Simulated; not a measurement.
# Simulated STM of V monolayer on Ta(100), started ferromagnetic, part 2 of 3

Aim: Tersoff-Hamann images and vacuum spectra of V monolayer on Ta(100), started ferromagnetic.

Plane-wave DFT, PBE, built-in PAW (the session's first sound run).

So far, work function, upper face (eV): step 2 (relaxation) 3.57.

## 3. Band densities for the images

This step: plane-wave DFT, PBE, built-in PAW; Tersoff-Hamann images.

In the Tersoff-Hamann model the current follows the density of the states between the Fermi level and the bias, at the tip's place. That density is a faint tail, so the mesh is dense, empty bands are added and converged tightly, and narrow windows give the spectrum.

Contents of input.yaml:

```yaml
crystal:
  lattice:
    - [4.6810468915, 0.0, 0.0]
    - [0.0, 4.6810468915, 0.0]
    - [0.0, 0.0, 25.1757]
  atoms:
    - { symbol: Ta, position: [0.0, 0.5, 0.3376271563] }
    - { symbol: Ta, position: [0.5, 0.0, 0.3376271563] }
    - { symbol: Ta, position: [0.0, 0.0, 0.4033651497] }
    - { symbol: Ta, position: [0.5, 0.5, 0.4033651497] }
    - { symbol: Ta, position: [0.0, 0.5, 0.4676291795] }
    - { symbol: Ta, position: [0.5, 0.0, 0.4676291795] }
    - { symbol: Ta, position: [0.0, 0.0, 0.5355568175] }
    - { symbol: Ta, position: [0.5, 0.5, 0.5355568175] }
    - { symbol: Ta, position: [0.0, 0.5, 0.6022462598] }
    - { symbol: Ta, position: [0.5, 0.0, 0.6022462598] }
    - { symbol: V, position: [0.0, 0.0, 0.6525869066], spin: 3.0 }
    - { symbol: V, position: [0.5, 0.5, 0.6525869066], spin: 3.0 }
magnetization:
  spin_polarized: true
kpoints:
  mp_grid: { grid: [14, 14, 1] }
hamiltonian:
  xc: pbe
scf:
  occupations: { method: fermi_dirac, width: 0.05 }
  convergence: { dr2_threshold: 1.0e-09 }
  n_extra_bands: 25
efield:
  axis: 3
  dipole_correction: true
  ramp_position: 0.97
  ramp_width: 0.06
output:
  band_densities:
    - { e_range: [-0.1, 0] }
    - { e_range: [-0.5, 0] }
    - { e_range: [-1.0, 0] }
    - { e_range: [0, 0.1] }
    - { e_range: [0, 0.5] }
    - { e_range: [0, 1.0] }
    - { e_range: [-2.0, -1.8] }
    - { e_range: [-1.8, -1.6] }
    - { e_range: [-1.6, -1.4] }
    - { e_range: [-1.4, -1.2] }
    - { e_range: [-1.2, -1.0] }
    - { e_range: [-1.0, -0.8] }
    - { e_range: [-0.8, -0.6] }
    - { e_range: [-0.6, -0.4] }
    - { e_range: [-0.4, -0.2] }
    - { e_range: [-0.2, 0.0] }
    - { e_range: [0.0, 0.2] }
    - { e_range: [0.2, 0.4] }
    - { e_range: [0.4, 0.6] }
    - { e_range: [0.6, 0.8] }
    - { e_range: [0.8, 1.0] }
    - { e_range: [1.0, 1.2] }
    - { e_range: [1.2, 1.4] }
    - { e_range: [1.4, 1.6] }
    - { e_range: [1.6, 1.8] }
    - { e_range: [1.8, 2.0] }
  band_residual_tolerance: 0.0001
  dos: { projected: true, e_range: [-5, 4] }
  write_potential: true
  write_density: true
  volumetric_format: npy
```

On the command line:

```
dft run input.yaml --threads 4 --pin off --max-ram 6144MiB --backend cpu --events-out ev --progress --plain --runs-dir out
```

Numbers of over 12 decimals in the logs are rounded to 6 here.

Log:

```text
[...]
Crystal: 12 atoms, lattice volume = 551.655 Å³
Basis set: ecut = 420 eV, 10757 PW (Γ)
Bands: 103, of which v1, the nominal top of the filled ones, is band 78 counted from 1 (77 counted from 0)
Symmetry: 16 space group operations
k-points: 36 of 196
[...]
Starting moments: Σ|m| = 6 μB on 2 of 12 sites
[...]
SCF iter   1: F=—  HF=-105152.403254 eV  |F-HF|=—  |Δ(HF+E_count)|=         —  Δρ=5.30e-2 (↑5.30e-2 ↓3.56e-2)  dr2=1.43e2  dr2_m=7.50e0  M=0.824 μB ∫|m|=1.786 μB  β_m=0.35  ethr=3.10e-3  p=-0.000 e·Å  D=-1.91e-7 V/Å  ΔV_dip=0.00 eV  dr2_dipole=1.49e1  V_vac-E_F(+/−)=7.54/7.54 eV  ⟨swp⟩=9.7  Hψ=37660  notcnv=0  defer=71
[...]
SCF iter  19: F=-105140.225443 eV  HF=-105140.225443 eV  |F-HF|=2.91e-11  |Δ(HF+E_count)|=  1.75e-10  Δρ=3.20e-8 (↑3.20e-8 ↓2.61e-8)  dr2=1.30e-11  dr2_m=3.32e-12  M=0.000 μB ∫|m|=0.000 μB  ethr=1.00e-12  p=0.055 e·Å  D=1.81e-2 V/Å  ΔV_dip=-0.46 eV  dr2_dipole=6.38e-12  V_vac-E_F(+/−)=3.55/4.00 eV  ⟨swp⟩=22.6  Hψ=35988  notcnv=0
SCF 1 converged in 19 iterations: F = -105140.225443 eV  dr2 = 1.30e-11
[...]
Starting moments: Σ|m| = 36 μB on 12 of 12 sites
SCF iter   1: F=—  HF=-105137.740455 eV  |F-HF|=—  |Δ(HF+E_count)|=         —  Δρ=8.25e-2 (↑8.25e-2 ↓7.65e-2)  dr2=1.67e2  dr2_m=2.97e1  M=9.076 μB ∫|m|=9.091 μB  β_m=0.30  ethr=3.10e-3  p=-0.000 e·Å  D=-1.91e-7 V/Å  ΔV_dip=0.00 eV  dr2_dipole=4.91e1  V_vac-E_F(+/−)=7.57/7.57 eV  ⟨swp⟩=8.2  Hψ=37048  notcnv=0
efield: sawtooth ramp at fractional position 0.9700 (kept from the solve that this one continues, or follows in the run), width 0.0600; the density the first Hamiltonian is built on has a dipole p = -0.000 e·Å; the dipole correction subtracts the counter field D = -1.91e-7 V/Å, which shifts the + side's vacuum level by +0.00 eV against the − side's; the planar-averaged density in the ramp window peaks in size at 1.7e-6 e/Å³
[...]
SCF iter   2: F=—  HF=-105135.205274 eV  |F-HF|=—  |Δ(HF+E_count)|=    2.54e0  Δρ=5.84e-2 (↑5.84e-2 ↓5.42e-2)  dr2=3.57e1  dr2_m=1.53e1  M=8.439 μB ∫|m|=8.458 μB  β_m=0.30  ethr=3.10e-3  p=-0.189 e·Å  D=-6.20e-2 V/Å  ΔV_dip=1.56 eV  dr2_dipole=7.61e0  V_vac-E_F(+/−)=5.90/4.34 eV  ⟨swp⟩=4.0  Hψ=14310  notcnv=0  defer=329  κ⁻¹=1.0e0(r=1)
[...]
SCF iter   9: F=—  HF=-105139.897018 eV  |F-HF|=—  |Δ(HF+E_count)|=   1.41e-1  Δρ=1.05e-2 (↑1.05e-2 ↓8.37e-3)  dr2=3.74e-1  dr2_m=4.38e-1  M=2.466 μB ∫|m|=3.071 μB  β_m=0.50  ethr=2.44e-4  p=0.092 e·Å  D=3.02e-2 V/Å  ΔV_dip=-0.76 eV  dr2_dipole=1.06e-1  V_vac-E_F(+/−)=2.99/3.75 eV  ⟨swp⟩=2.4  Hψ=8822  notcnv=0  defer=375
[...]
spin-set hold released at iteration 9 (site moments contracting): the magnetisation degrees of freedom join the quasi-Newton model from the next iteration; the mixer history was flushed
SCF iter  10: F=—  HF=-105140.033118 eV  |F-HF|=—  |Δ(HF+E_count)|=   1.36e-1  Δρ=7.75e-3 (↑7.75e-3 ↓5.18e-3)  dr2=3.54e-1  dr2_m=1.99e-1  M=1.885 μB ∫|m|=2.700 μB  β_m=0.65  ethr=2.40e-4  p=0.088 e·Å  D=2.88e-2 V/Å  ΔV_dip=-0.72 eV  dr2_dipole=8.28e-2  V_vac-E_F(+/−)=3.08/3.80 eV  ⟨swp⟩=1.8  Hψ=7298  notcnv=0  defer=375
[...]
SCF iter  26: F=-105140.225443 eV  HF=-105140.225443 eV  |F-HF|=1.31e-10  |Δ(HF+E_count)|=  4.80e-10  Δρ=1.30e-7 (↑1.30e-7 ↓9.95e-8)  dr2=9.61e-11  dr2_m=5.92e-11  M=-0.000 μB ∫|m|=0.000 μB  ethr=1.00e-12  p=0.055 e·Å  D=1.81e-2 V/Å  ΔV_dip=-0.46 eV  dr2_dipole=1.34e-11  V_vac-E_F(+/−)=3.55/4.00 eV  ⟨swp⟩=3.1  Hψ=13974  notcnv=0
SCF 2 converged in 26 iterations: F = -105140.225443 eV  dr2 = 9.61e-11
[...]
SCF converged after 19 iterations
Magnetization: 0.0000 μB (78.0000 up, 78.0000 down)
Absolute magnetization: 0.0000 μB (∫|ρ↑−ρ↓|, with the PAW one-centre terms)
[...]
Per-site moments (μB) at R_I (Å): [(1.842383458093701e-6, 1.182449), (1.842383458093701e-6, 1.182449), (-9.685314389566695e-7, 1.173678), (-9.685314389566695e-7, 1.173678), (-3.231496191042076e-7, 1.173678), (-3.231496191042076e-7, 1.173678), (-4.754143620569681e-7, 1.188181), (-4.754143620569681e-7, 1.188181), (3.8617374300597634e-7, 1.097921), (3.861737430059764e-7, 1.097921), (7.250834378150116e-7, 1.097921), (7.250834378150115e-7, 1.097921)]
Free energy (F): -105140.225443 eV
[...]
Internal energy: -105140.132161 eV  (E = F + TS)
E sigma→0 (E₀):  -105140.178802 eV
Entropy (-TS):   -0.093282 eV (-7.774 meV/atom)
Fermi energy:    4.765234 eV
Dipole field:    D = 0.018095 V/Å  (p = 0.055167 e·Å, saw-weighted, corrected)
Work function:   Φ+ = 3.5487 eV   Φ− = 4.0043 eV
[...]
--- Band table (eV; the first three rows and the last of 72) ---
  k-point 0 ↑: bands = [... 74 lower, 4.9334, 4.9587, 4.9587, 5.1628, 5.1628, 5.2981, 5.2981, 5.4280, ... 21 higher]
  k-point 1 ↑: bands = [... 74 lower, 4.8464, 4.9125, 4.9145, 5.1188, 5.2302, 5.2430, 5.3052, 5.3858, ... 21 higher]
  k-point 2 ↑: bands = [... 74 lower, 4.5733, 4.7719, 4.9337, 4.9690, 5.0663, 5.2352, 5.2992, 5.3264, ... 21 higher]
  k-point 35 ↓: bands = [... 74 lower, 4.0724, 4.0724, 4.9298, 4.9298, 5.1099, 5.1099, 5.2330, 5.2330, ... 21 higher]
--- Band densities, each state counted as filled ---
  window                                       electrons  max residual (eV)  cut levels
  e_range: [-0.1, 0]                 0.372449 + 0.372449             2.0e-6           0
  e_range: [-0.5, 0]                 3.479592 + 3.479592             2.7e-6           0
  e_range: [-1, 0]                   8.510204 + 8.510204             2.7e-6           0
  e_range: [0, 0.1]                  0.719388 + 0.719388             3.1e-6           0
  e_range: [0, 0.5]                  4.653061 + 4.612245             1.7e-5           0
  e_range: [0, 1]                    8.382653 + 8.382653             4.9e-5           0
  e_range: [-2, -1.8]                1.040816 + 1.040816             2.9e-6           0
  e_range: [-1.8, -1.6]              1.479592 + 1.479592             2.1e-6           0
  e_range: [-1.6, -1.4]              2.071429 + 2.071429             2.1e-6           0
  e_range: [-1.4, -1.2]              2.183673 + 2.183673             2.3e-6           0
  e_range: [-1.2, -1]                1.760204 + 1.760204             2.4e-6           0
  e_range: [-1, -0.8]                1.877551 + 1.877551             2.6e-6           0
  e_range: [-0.8, -0.6]              2.204082 + 2.204082             2.6e-6           0
  e_range: [-0.6, -0.4]              1.948980 + 1.948980             2.2e-6           0
  e_range: [-0.4, -0.2]              1.408163 + 1.408163             2.7e-6           0
  e_range: [-0.2, 0]                 1.071429 + 1.071429             2.1e-6           0
  e_range: [0, 0.2]                  1.214286 + 1.214286             5.1e-6           0
  e_range: [0.2, 0.4]                1.897959 + 1.897959             5.4e-6           0
  e_range: [0.4, 0.6]                2.520408 + 2.520408             4.9e-5           0
  e_range: [0.6, 0.8]                1.602041 + 1.602041             4.1e-5           0
  e_range: [0.8, 1]                  1.147959 + 1.147959             4.7e-5           0
  e_range: [1, 1.2]                  1.015306 + 1.015306             4.8e-5           0
  e_range: [1.2, 1.4]                1.377551 + 1.377551             3.9e-5           0
  e_range: [1.4, 1.6]                0.755102 + 0.755102             3.4e-5           0
  e_range: [1.6, 1.8]                0.556122 + 0.556122             3.4e-5           0
  e_range: [1.8, 2]                  1.096939 + 1.096939             3.4e-5           0
```

Elapsed: 5.3 min, on 4 threads of AMD EPYC 7R13 (Zen 3), shared host; peak memory 4.4 GiB; 21 min of CPU time.

The column dr2 measures how far the density is from self-consistency, as an energy; F and HF (Harris–Foulkes) agree once it is small.

This step gave:

| Quantity | Value |
| --- | --- |
| energy at zero smearing | -105140.1788 eV |
| work function, upper face | 3.549 eV |
| work function, lower face | 4.004 eV |
| dipole along the normal | 0.05517 e·Å |
| decay constant at -0.1 V | 0.8792 Å⁻¹ |
| decay constant at -0.5 V | 0.9794 Å⁻¹ |
| decay constant at -1 V | 1.017 Å⁻¹ |
| decay constant at +0.1 V | 0.9482 Å⁻¹ |
| decay constant at +0.5 V | 0.8959 Å⁻¹ |
| decay constant at +1 V | 0.8686 Å⁻¹ |
| step between the vacuum levels | -0.4556 eV |

Tip height over the top atom over a1 and a2. Constant current at the density 1.234e-04 e/Å^3, sample bias +0.1 V.

Ten even steps from '0' (2.90 Å) to '9' (3.06 Å):
```
0124678999876421
2235678898876532
4456677777776654
6666666666666666
7777665444566777
9887653222356788
9987642101246789
9997642000246799
9987642101246789
9887653222356788
7777665444566777
6666666666666666
4456677777776654
2235678898876532
0124678999876421
0024679999976420
```
Columns: a1 from 0 to 0.938; rows upwards: a2 from 0 to 0.938.

Tip height over the top atom over a1 and a2. Constant current at the density 7.861e-05 e/Å^3, sample bias -0.1 V.

Ten even steps from '0' (2.91 Å) to '9' (3.08 Å):
```
9986531000135689
8876532111235678
7665443333344566
5554445555544455
3334456676654433
1123567888765321
0013568999865310
0013578999875310
0013568999865310
1123567888765321
3334456676654433
5554445555544455
7665443333344566
8876532111235678
9986531000135689
9987531000135789
```
Columns: a1 from 0 to 0.938; rows upwards: a2 from 0 to 0.938.

Tip height over the top atom over a1 and a2. Constant current at the density 7.861e-05 e/Å^3, sample bias -0.1 V, tip polarisation 0.4 along the up spin.

Ten even steps from '_' (2.91 Å) to '@' (3.08 Å):
```
@@@@%%**++--..______..--++**%%@@
%%%%##**++--::......::--++**##%%
##****++====----------====++****
++++++======++++++++++======++++
------====++****##****++====----
....::--++**##%%%%%%##**++--::..
____..--++**%%@@@@@@%%**++--..__
____..--++##%%@@@@@@%%##++--..__
____..--++**%%@@@@@@%%**++--..__
....::--++**##%%%%%%##**++--::..
------====++****##****++====----
++++++======++++++++++======++++
##****++====----------====++****
%%%%##**++--::......::--++**##%%
@@@@%%**++--..______..--++**%%@@
@@@@%%##++--..______..--++##%%@@
```
Columns: a1 from 0 to 0.938; rows upwards: a2 from 0 to 0.938.

Tip height over the top atom over a1 and a2. Constant current at the density 2.094e-05 e/Å^3, sample bias -0.5 V, tip polarisation 0.4 along the up spin.

Ten even steps from '0' (4.484 Å) to '9' (4.516 Å):
```
0013568999865310
1123567888765321
3334556666655433
5555555555555555
6665543333345566
8876532111235678
9986531000135689
9986531000135689
9986531000135689
8876532111235678
6665543333345566
5555555555555555
3334556666655433
1123567888765321
0013568999865310
0013568999865310
```
Columns: a1 from 0 to 0.938; rows upwards: a2 from 0 to 0.938.

Density over a1 and a2. Constant height 4.5 Å over the top atom, sample bias +1 V.

Ten even steps from '0' (1.33 × 1e-4 e/Å³) to '9' (1.38 × 1e-4 e/Å³):
```
9987532000235789
8887543212345788
7776654333456677
5556665555566655
3345667777766543
1234578888875432
0023578999875320
0013578999875310
0023578999875320
1234578888875432
3345667777766543
5556665555566655
7776654333456677
8887543212345788
9987532000235789
9987531000135789
```
Columns: a1 from 0 to 0.938; rows upwards: a2 from 0 to 0.938.

Table of local density of states 4 A over the top atom by energy, zero at the Fermi level; values in e/(Å³ eV):

```
energy (eV)  mean over the cell  over the first top atom  over the second top atom  over V (atom 11)  over Ta (atom 9)
      -1.90              1.2e-5                   1.1e-5                    1.1e-5            1.1e-5            1.3e-5
      -1.70              5.2e-6                   4.2e-6                    4.2e-6            4.2e-6            6.0e-6
      -1.50              6.6e-6                   5.4e-6                    5.4e-6            5.4e-6            7.8e-6
      -1.30              1.3e-5                   8.5e-6                    8.5e-6            8.5e-6            1.8e-5
      -1.10              1.6e-5                   1.1e-5                    1.1e-5            1.1e-5            2.2e-5
      -0.90              2.3e-5                   1.9e-5                    1.9e-5            1.9e-5            2.8e-5
      -0.70              5.6e-5                   5.5e-5                    5.5e-5            5.5e-5            5.8e-5
      -0.50              1.0e-4                   9.6e-5                    9.6e-5            9.6e-5            1.1e-4
      -0.30              9.4e-5                   8.7e-5                    8.7e-5            8.7e-5            1.0e-4
      -0.10              1.4e-4                   1.4e-4                    1.4e-4            1.4e-4            1.4e-4
      -0.05              1.4e-4                   1.5e-4                    1.5e-4            1.5e-4            1.4e-4
       0.05              1.9e-4                   1.7e-4                    1.7e-4            1.7e-4            2.0e-4
       0.10              2.8e-4                   2.8e-4                    2.8e-4            2.8e-4            2.9e-4
       0.30              3.5e-4                   3.5e-4                    3.5e-4            3.5e-4            3.5e-4
       0.50              2.4e-4                   2.5e-4                    2.5e-4            2.5e-4            2.3e-4
       0.70              2.4e-4                   2.4e-4                    2.4e-4            2.4e-4            2.3e-4
       0.90              5.3e-4                   5.8e-4                    5.8e-4            5.8e-4            4.9e-4
       1.10              6.0e-4                   6.8e-4                    6.8e-4            6.8e-4            5.4e-4
       1.30              6.8e-4                   8.5e-4                    8.5e-4            8.5e-4            5.4e-4
       1.50              3.0e-4                   4.1e-4                    4.1e-4            4.1e-4            2.1e-4
       1.70              2.2e-4                   3.1e-4                    3.1e-4            3.1e-4            1.3e-4
       1.90              1.4e-4                   2.0e-4                    2.0e-4            2.0e-4            8.7e-5
```

The spin polarisation of the vacuum states at 4 A by energy, zero at the Fermi level:

```
energy (eV)  mean over the cell  over the first top atom  over the second top atom  over V (atom 11)  over Ta (atom 9)
      -1.90             -1.3e-6                  -1.3e-6                   -1.3e-6           -1.3e-6           -1.3e-6
      -1.70             -1.4e-6                  -1.5e-6                   -1.5e-6           -1.5e-6           -1.3e-6
      -1.50             -5.5e-7                  -1.0e-6                   -1.0e-6           -1.0e-6            1.8e-7
      -1.30             -3.6e-7                  -1.0e-6                   -1.0e-6           -1.0e-6           -4.2e-7
      -1.10             -1.8e-6                  -1.9e-6                   -1.9e-6           -1.9e-6           -1.6e-6
      -0.90             -1.7e-6                  -1.8e-6                   -1.8e-6           -1.8e-6           -1.6e-6
      -0.70             -4.0e-6                  -3.9e-6                   -3.9e-6           -3.9e-6           -4.0e-6
      -0.50              4.9e-7                   4.3e-7                    4.3e-7            4.3e-7            4.4e-7
      -0.30             -1.8e-6                  -1.8e-6                   -1.8e-6           -1.8e-6           -1.7e-6
      -0.10             -3.0e-7                  -1.8e-7                   -1.8e-7           -1.8e-7           -4.4e-7
      -0.05              1.9e-6                   1.9e-6                    1.9e-6            1.9e-6            1.9e-6
       0.05             -3.6e-7                  -4.6e-7                   -4.6e-7           -4.6e-7           -2.4e-7
       0.10             -2.4e-7                  -2.6e-7                   -2.6e-7           -2.6e-7           -2.2e-7
       0.30             -1.7e-6                  -2.0e-6                   -2.0e-6           -2.0e-6           -1.5e-6
       0.50             -1.9e-6                  -2.2e-6                   -2.2e-6           -2.2e-6           -2.0e-6
       0.70             -1.1e-5                  -1.0e-5                   -1.0e-5           -1.0e-5           -1.4e-5
       0.90             -7.7e-6                  -6.7e-6                   -6.7e-6           -6.7e-6           -8.2e-6
       1.10             -1.3e-5                  -1.1e-5                   -1.1e-5           -1.1e-5           -1.4e-5
       1.30              6.3e-8                   1.3e-9                    1.3e-9            1.3e-9            4.7e-7
       1.50              9.5e-6                   8.5e-6                    8.5e-6            8.5e-6            1.1e-5
       1.70             -2.0e-7                   5.1e-8                    5.1e-8            5.1e-8            1.2e-7
       1.90             -5.2e-7                   9.7e-7                    9.7e-7            9.7e-7           -2.6e-6
```

States from -0.1 to 0 eV. Planar mean of the window's density against height over the top atom:

```
height over the top atom (Å)  planar mean of the window's density (e/Å³)
                        1.50                                      7.0e-4
                        1.75                                      5.1e-4
                        2.00                                      3.6e-4
                        2.25                                      2.5e-4
                        2.50                                      1.7e-4
                        2.75                                      1.2e-4
                        3.00                                      7.9e-5
                        3.25                                      5.2e-5
                        3.50                                      3.4e-5
                        3.75                                      2.2e-5
                        4.00                                      1.4e-5
                        4.25                                      9.3e-6
                        4.50                                      5.9e-6
                        4.75                                      3.7e-6
                        5.00                                      2.3e-6
                        5.25                                      1.5e-6
                        5.50                                      9.1e-7
                        5.75                                      5.6e-7
                        6.00                                      3.5e-7
                        6.25                                      2.1e-7
                        6.50                                      1.3e-7
                        6.75                                      8.1e-8
                        7.00                                      5.0e-8
```

Projected DOS per atom over height of the atomic layer and energy from the Fermi level. Layers: Ta2 Ta2 Ta2 Ta2 Ta2 V2 from below.

Values in states/eV, 22 rows by 6 columns, each cell a mean:
```
0.72 0.66 0.84 0.82 1.27 1.49
1.26 0.84 0.84 0.71 1.17 1.68
1.92 0.87 0.72 0.40 0.71 0.76
0.59 0.29 0.24 0.30 0.31 0.86
1.12 0.43 0.38 0.62 0.59 2.19
1.52 0.55 0.43 0.67 0.44 2.01
3.24 0.91 0.90 1.20 0.48 3.55
1.71 0.63 0.72 0.76 0.56 2.50
1.11 0.73 0.78 0.92 0.67 1.45
1.76 1.16 1.60 1.45 1.24 2.71
1.49 1.23 1.54 1.27 1.66 2.32
1.54 1.38 1.62 1.14 1.72 1.67
1.62 1.73 1.54 1.69 1.51 1.13
1.08 0.83 0.45 0.64 1.04 0.63
0.37 0.64 0.44 0.70 1.35 1.38
0.86 1.13 0.84 0.99 1.04 0.64
1.12 1.19 0.98 1.01 0.78 0.31
0.86 0.92 0.92 0.88 0.69 0.22
0.38 0.62 0.66 0.64 0.56 0.17
0.53 0.73 0.86 0.80 0.66 0.24
0.30 0.34 0.44 0.36 0.32 0.14
0.15 0.25 0.21 0.23 0.21 0.06
```
Columns: height of the atomic layer (Å) from 8.5 to 16.4 (not evenly spaced); rows upwards: energy from the Fermi level (eV) from -4.97 to 2.87.

(Continued in part 3 of 3.)

[Logs are printed without paths, hosts, clocks, repeated set-up lines and the standing remarks that a program may print on its own settings, such as how far it seeks lower states.]

[Hosts, paths, dates, database ids (printed as entryN), source tags and the programs' standing remarks are cut or masked in the printed files.]
